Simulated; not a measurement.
## YSb (model cell, started as CsCl type): a soft mode frozen in

Which phase does YSb (model cell, started as CsCl type) fall into along its unstable mode, and how much energy does it gain?

Calculated with an electronic-structure code; DFT PBE, scalar-relativistic, plane waves, PAW.

Report form: the programs' logs are mostly left out.

The structure was built from a prototype and need not be the compound's stable phase.

**1. Starting point**

The structure is cubic, space group Pm-3m (No. 221). The conventional cell has a = 3.802 Å, b = 3.802 Å, c = 3.802 Å, α = 90.00°, β = 90.00°, γ = 90.00°. Nearest to Y lie 8 Sb at 3.29 Å. Nearest to Sb lie 8 Y at 3.29 Å. Farther neighbours are not listed.

**2. Response at finite wavevector**

The cell comes from relaxations at this level that are not shown. Stability and thermal properties need the whole zone. Linear response on a 4×4×4 q mesh gives force constants as far as a supercell of that size would.

input.yaml

```yaml
crystal:
  lattice:
    - [3.8018318259, 0.0, 0.0]
    - [0.0, 3.8018318259, 0.0]
    - [0.0, 0.0, 3.8018318259]
  atoms:
    - { symbol: "Y", position: [0.0, 0.0, 0.0] }
    - { symbol: Sb, position: [0.5, 0.5, 0.5] }
kpoints:
  mp_grid: { grid: [12, 12, 12] }
hamiltonian:
  xc: pbe
scf:
  occupations: { method: methfessel_paxton, width: 0.2 }
output:
  eigenvalues: true
phonons:
  method: dfpt
  qmesh: [4, 4, 4]
  temperatures: { t_max: 1000, t_step: 50 }
  qpath:
    path:
      - [[0.0, 0.0, 0.0], [0.0, 0.5, 0.0], [0.5, 0.5, 0.0], [0.0, 0.0, 0.0], [0.5, 0.5, 0.5], [0.0, 0.5, 0.0]]
      - [[0.5, 0.5, 0.5], [0.5, 0.5, 0.0]]
    npoints: 10
```

Command:

```sh
> dft run input.yaml --threads 4 --pin off --max-ram 7168MiB --backend cpu --events-out ev --progress --plain --runs-dir out
```

Run time: 7.2 min. Hardware: 4 threads of Arm Neoverse V1, shared host; peak memory 2.3 GiB; 28 min of CPU time.

Numbers from this step:

- volume per atom: 27.48 Å³
- gap on the k-mesh: 0 eV
- sum-rule residual before enforcement: 1.26e-5 eV/Å²
- lowest frequency on the path: -80.13 cm⁻¹
- point group: m-3m
- highest frequency on the path or at a solved wavevector: 141.7 cm⁻¹
- highest optical mode at the zone centre (no LO-TO term): 96.28 cm⁻¹
- lowest optical zone-centre mode: 96.28 cm⁻¹
- lowest mode on the q mesh (acoustic modes at Γ apart): -80.13 cm⁻¹

Frequencies (cm⁻¹) solved at each irreducible wavevector; negative means imaginary. Frequencies by wavevector, by row:

```
q in reciprocal lattice units  star  mode 1  mode 2  mode 3  mode 4  mode 5  mode 6
                        0 0 0     1       0       0       0    96.3    96.3    96.3
                     0 0 0.25     6   -50.1   -50.1    79.8    80.2    80.2   113.5
                     0 0 -0.5     3   -72.9   -72.9    59.2    59.2   113.2   120.2
                  0 0.25 0.25    12     -51    56.6    76.3    79.1    92.3   127.8
                  0 0.25 -0.5    12   -43.9    53.7    69.7    71.1   118.3   135.9
                  0 -0.5 -0.5     3   -80.1   -45.4      59      59   141.3   141.3
               0.25 0.25 0.25     8      53      53    76.4   100.4   112.3   112.3
               0.25 0.25 -0.5    12    59.9    67.8    73.5      85   119.3   135.7
               0.25 -0.5 -0.5     6    73.1    77.7    77.7    85.3   132.7   132.7
               -0.5 -0.5 -0.5     1    93.5    93.5    93.5   114.4   114.4   114.4
```

Interpolated from a 4×4×4 q mesh. Phonon branches along the path, in cm⁻¹:

| point | branch 1 | branch 2 | branch 3 | branch 4 | branch 5 | branch 6 |
| --- | --- | --- | --- | --- | --- | --- |
| Γ | 0 | 0 | 0 | 96 | 96 | 96 |
| halfway | -50 | -50 | 80 | 80 | 80 | 114 |
| X | -73 | -73 | 59 | 59 | 113 | 120 |
| halfway | -44 | 54 | 70 | 71 | 118 | 136 |
| M | -80 | -45 | 59 | 59 | 141 | 141 |
| halfway | -51 | 57 | 76 | 79 | 92 | 128 |
| Γ | 0 | 0 | 0 | 96 | 96 | 96 |
| halfway | 53 | 53 | 76 | 100 | 112 | 112 |
| R | 94 | 94 | 94 | 114 | 114 | 114 |
| halfway | 60 | 68 | 74 | 85 | 119 | 136 |
| X | -73 | -73 | 59 | 59 | 113 | 120 |
| jump to R | 94 | 94 | 94 | 114 | 114 | 114 |
| halfway | 73 | 78 | 78 | 85 | 133 | 133 |
| M | -80 | -45 | 59 | 59 | 141 | 141 |

Symmetry leaves 10 wavevectors to solve. The lowest mode among them, the acoustic zeros apart, lies at q = (0, -0.5, -0.5) and is imaginary, 80.1i cm⁻¹, so the energy falls along it.

**3. The mode frozen in, largest atomic shift 0 Å**

The mode followed lies at q = (0, 0, -0.5) with frequency 72.9i cm⁻¹ and is 2-fold degenerate, one of the unstable modes though not the softest. At small amplitude the distorted cell has space group no. 51 by a symmetry search on the positions. The undistorted cell that holds it gives the zero of energy on the same k mesh.

System of this step: YSb (model cell, started as CsCl type). It takes space group Pm-3m (No. 221, cubic). Conventional cell: a = 3.802 Å, b = 3.802 Å, c = 3.802 Å, α = 90.00°, β = 90.00°, γ = 90.00°. Nearest to Y lie 8 Sb at 3.29 Å. Nearest to Sb lie 8 Y at 3.29 Å. Farther neighbours are not listed.

input.yaml

```yaml
crystal:
  lattice:
    - [3.8018318259, 0.0, 0.0]
    - [0.0, 3.8018318259, 0.0]
    - [0.0, 0.0, 7.6036636518]
  atoms:
    - { symbol: "Y", position: [0.0, 0.0, 0.0] }
    - { symbol: "Y", position: [0.0, 0.0, 0.5] }
    - { symbol: Sb, position: [0.5, 0.5, 0.25] }
    - { symbol: Sb, position: [0.5, 0.5, 0.75] }
kpoints:
  mp_grid: { grid: [12, 12, 6] }
hamiltonian:
  xc: pbe
scf:
  occupations: { method: methfessel_paxton, width: 0.2 }
output:
  forces: true
  stress: true
  eigenvalues: true
```

It took 5.2 s on 4 threads; peak memory 0.59 GiB; 20 s of CPU time.

Numbers from this step:

```
pressure                         : 0.009638 GPa
energy from the undistorted cell : 0 meV/atom
```

The run ends at a pressure of 0.01 GPa.

**4. The mode frozen in, largest atomic shift 0.22 Å**

The atoms are moved along the unstable eigenvector, the largest shift by 0.22 Å, with the cell fixed.

input.yaml, the sections that differ from step 3:

```yaml
crystal:
  lattice:
    - [3.8018318259, 0.0, 0.0]
    - [0.0, 3.8018318259, 0.0]
    - [0.0, 0.0, 7.6036636518]
  atoms:
    - { symbol: "Y", position: [-0.0578668416, 0.0, 0.0] }
    - { symbol: "Y", position: [0.0578668416, 0.0, 0.5] }
    - { symbol: Sb, position: [0.5, 0.5, 0.25] }
    - { symbol: Sb, position: [0.5, 0.5, 0.75] }
# kpoints, hamiltonian, scf, output: as in step 3
```

Run time: 9.1 s. Hardware: 4 threads; peak memory 0.75 GiB.

Numbers from this step:

| Item | Value |
| --- | --- |
| pressure | 0.4172 GPa |
| energy from the undistorted cell | -8.903 meV/atom |

The energy, extrapolated to zero smearing, is -8.90 meV/atom against the undistorted cell.

The run ends at a pressure of 0.42 GPa, with forces up to 0.036 eV/Å.

**5. Energy along the mode, all amplitudes (two of the runs are shown above)**

An imaginary frequency means negative curvature, so the energy should fall and then rise again as anharmonic terms take over.

Numbers from this step:

| Quantity | Value |
| --- | --- |
| depth at the lowest point sampled | 8.903 meV/atom |
| largest atomic shift at that point | 0.22 Å |

The energy from the parent by largest atomic shift:

```csv
largest atomic shift (Å),energy from the parent (meV/atom)
0.000,0
0.040,-0.705
0.080,-2.55
0.140,-5.93
0.220,-8.90
0.320,-7.05
0.450,9.71
```

Displacement at unit largest shift by atom:

```
atom  x (Å)  y (Å)  z (Å)  size
  Y1  -1.00   0.00   0.00  1.00
  Y2   1.00   0.00   0.00  1.00
 Sb3   0.00   0.00   0.00  0.00
 Sb4   0.00   0.00   0.00  0.00
```

The lowest of the steps tried is at 0.22 Å, 8.90 meV/atom below the parent; the bottom of the well need not coincide with a step.

**6. Relaxing from the distorted cell**

Starting from the lowest point found, all atoms and the cell are let go, so that strain and other modes of the same symmetry can join in.

Changes to input.yaml since step 4:

```diff
@@ -20 +20,6 @@
   eigenvalues: true
+relax:
+  adjacent_minimum: "off"
+  f_tol: 0.002
+  max_steps: 120
+  cell: { stress_tol: 0.03 }
```

It took 2 min on 4 threads; peak memory 0.81 GiB.

Step by step:

| step | energy less that of the first step (eV) | largest force component (eV/Å) | pressure (GPa) | volume (Å³) |
| --- | --- | --- | --- | --- |
| 1 | 0.0000 | 0.0355 | 0.42 | 109.90 |
| 2 | -0.0178 | 0.0951 | -0.28 | 111.08 |
| 3 | -0.0772 | 0.0551 | -0.35 | 110.97 |
| 4 | -0.0798 | 0.1536 | 0.10 | 110.15 |
| 5 | -0.0674 | 0.0237 | 0.11 | 109.88 |
| 6 | -0.1034 | 0.0565 | 0.79 | 108.16 |
| 7 | -0.1007 | 0.0336 | -0.43 | 110.57 |
| 8 | -0.1101 | 0.0064 | 0.09 | 109.24 |
| 9 | -0.1104 | 0.0014 | 0.00 | 109.53 |
| 10 | -0.1104 | 0.0002 | 0.00 | 109.56 |
| 11* | -0.1103 | 0.0002 | 0.00 | 109.56 |

Relaxation steps marked * repeat the geometry before them on a plane-wave basis chosen anew for their cell, so energy and pressure can jump there. Relaxation steps 5, 7 were tried and not accepted.

Forces are held to the 8 operations that the run works with; a distortion that breaks them can't arise in this run.

| cell as run | before | after | change |
| --- | --- | --- | --- |
| a (Å) | 3.802 | 3.452 | -9.2 % |
| b (Å) | 3.802 | 4.004 | +5.3 % |
| c (Å) | 7.604 | 7.927 | +4.3 % |
| volume (Å³/atom) | 27.48 | 27.39 | -0.3 % |

The atoms that moved most (Å, as changes of fractional coordinates times the final cell):

```csv
atom,dx,dy,dz,length
Y1,-0.106,0.000,0.000,0.106
Y2,0.106,0.000,0.000,0.106
```

The relaxed structure:

```xyz
4
Lattice="3.4516 0.0000 0.0000 0.0000 4.0043 0.0000 0.0000 0.0000 7.9272" Properties=species:S:1:pos:R:3 pbc="T T T"
Y    -0.3060    0.0000    0.0000
Y     0.3060    0.0000    3.9636
Sb    1.7258    2.0022    1.9818
Sb    1.7258    2.0022    5.9454
```

Numbers from this step:

```
pressure        : -3.21e-4 GPa
volume per atom : 27.39 Å³
```

The distorted start has space group Pmma; the relaxation ends in Pmma.

**7. The new phase in its own primitive cell**

The relaxed structure is symmetrised, reduced to its primitive cell and relaxed tightly, as its phonons need.

input.yaml, the sections that differ from step 6:

```yaml
crystal:
  lattice:
    - [7.9272405774, 0.0, 0.0]
    - [0.0, 4.0043159491, 0.0]
    - [0.0, 0.0, 3.4515978224]
  atoms:
    - { symbol: "Y", position: [0.75, 0.0, 0.9113532855] }
    - { symbol: "Y", position: [0.25, 0.0, 0.0886467145] }
    - { symbol: Sb, position: [0.5, 0.5, 0.5] }
    - { symbol: Sb, position: [0.0, 0.5, 0.5] }
kpoints:
  mp_grid: { grid: [6, 10, 12] }
relax:
  adjacent_minimum: "off"
  f_tol: 0.001
  max_steps: 60
  cell: { stress_tol: 0.01 }
# hamiltonian, scf, output: as in step 6
```

Wall time 33 s (4 threads); peak memory 0.74 GiB.

Little changed from the start: no atom moved by 0.005 Å and no cell edge by 0.1 %.

Numbers from this step:

* pressure: 4.84e-4 GPa

The largest force component left is 0.56 meV/Å and the pressure is 0.000 GPa, within the tolerances set. The cell now holds 27.39 Å³/atom.

**8. Modes of the new phase, k-mesh 6×10×12**

A relaxed structure may still be a saddle point, so its zone-centre modes are computed. No field response is asked, since the mesh shows no gap.

input.yaml, the sections that differ from step 7:

```yaml
crystal:
  lattice:
    - [7.9255529403, 0.0, 0.0]
    - [0.0, 4.0058558685, 0.0]
    - [0.0, 0.0, 3.4514815929]
  atoms:
    - { symbol: "Y", position: [0.75, 0.0, 0.9112198348] }
    - { symbol: "Y", position: [0.25, 0.0, 0.0887801652] }
    - { symbol: Sb, position: [0.5, 0.5, 0.5] }
    - { symbol: Sb, position: [0.0, 0.5, 0.5] }
output:
  eigenvalues: true
phonons:
  method: dfpt
# kpoints, hamiltonian, scf: as in step 7
# relax: removed
```

Elapsed: 2.7 min, on 4 threads; peak memory 2.7 GiB; 10 min of CPU time.

This step gave:

| Property | Result |
| --- | --- |
| sum-rule residual before enforcement | 4.82e-5 eV/Å² |
| point group | mmm |
| highest optical mode at the zone centre (no LO-TO term) | 139.8 cm⁻¹ |
| lowest optical zone-centre mode | 34.22 cm⁻¹ |

Patterns of degenerate modes are one choice out of their space. The modes at Γ (shares of kinetic energy by element, %):

```csv
mode,frequency (cm⁻¹),symmetry,Y %,Sb %
1,0.0,acoustic,42,58
2,0.0,acoustic,42,58
3,0.0,acoustic,42,58
4,34.2,B3u,5,95
5,63.3,Ag,100,0
6,83.2,B1u,42,58
7,87.8,Au,0,100
8,88.9,B3g,100,0
9,134.9,B2u,58,42
10,135.2,B1u,15,85
11,138.8,B2g,100,0
12,139.8,B3u,53,47
```

Displacements in mode 4 (34.2 cm⁻¹), the largest set to 1:
```
Y1   0.26  0.00  0.00
Y2   0.26  0.00  0.00
Sb3 -0.19  0.00  1.00
Sb4 -0.19  0.00 -1.00
```

Displacements in mode 6 (83.2 cm⁻¹), the largest set to 1:
```
Y1   0.00  0.00  1.00
Y2   0.00  0.00  1.00
Sb3  0.68  0.00 -0.73
Sb4 -0.68  0.00 -0.73
```

Before it was imposed, the acoustic sum rule was missed by 4.8e-5 eV/Å². Small misses are needed for a sound result but don't prove that mesh and cutoff are converged. The lowest optical mode is real, 34.2 cm⁻¹.

**9. Summary of results**

```json
{"unstable mode of the parent": "q = (0, 0, -0.5), 73i cm⁻¹", "depth at the lowest point sampled": "8.90 meV/atom", "largest atomic shift at that point": "0.22 Å", "space group reached (within 0.01 Å)": "Pmma", "energy gained over the parent (first relaxation, on the mesh of the frozen mode)": "36.1 meV/atom", "volume per atom, phase reached": "27.4 Å³", "lowest optical zone-centre mode, phase reached": "34.2 cm⁻¹", "highest optical mode at the zone centre (no LO-TO term), phase reached": "140 cm⁻¹"}
```

In words: Along this mode the structure falls into Pmma, 36.1 meV/atom below the parent. At the parent's cell the well is 8.903 meV/atom deep on the steps tried, with its lowest point at a shift of 0.22 Å. Relaxing atoms and cell changes the gain by +27.21 meV/atom against the lowest step (energies at zero smearing). Most of the total comes from this relaxation. The new phase has no imaginary mode at the zone centre of its cell; other wavevectors were not checked. Of the 4 patterns followed to their end from this parent, this one ends 158 meV/atom above the lowest, P6_3/mmc. Each path keeps the symmetry of its pattern, so a lower phase may lie along a pattern not tried. With no gap, or one that is small against the smearing, the frequencies hang on the k mesh and the smearing, most of all near Kohn anomalies. A semilocal functional can close a gap that the real compound would have, so the metallic treatment may be an artefact of the level. Spin-orbit coupling is left out, which can matter for the heavy elements here. A phonon run warned that its eigensolver left some bands unconverged in a pass. The starting cell was built on a prototype and not taken from a measurement, so the phase need not exist.

[Logs are printed without paths, hosts, clocks, repeated set-up lines and the standing remarks that a program may print on its own settings, such as how far it seeks lower states.]

[Hosts, paths, dates, database ids (printed as entryN), source tags and the programs' standing remarks are cut or masked in the printed files.]
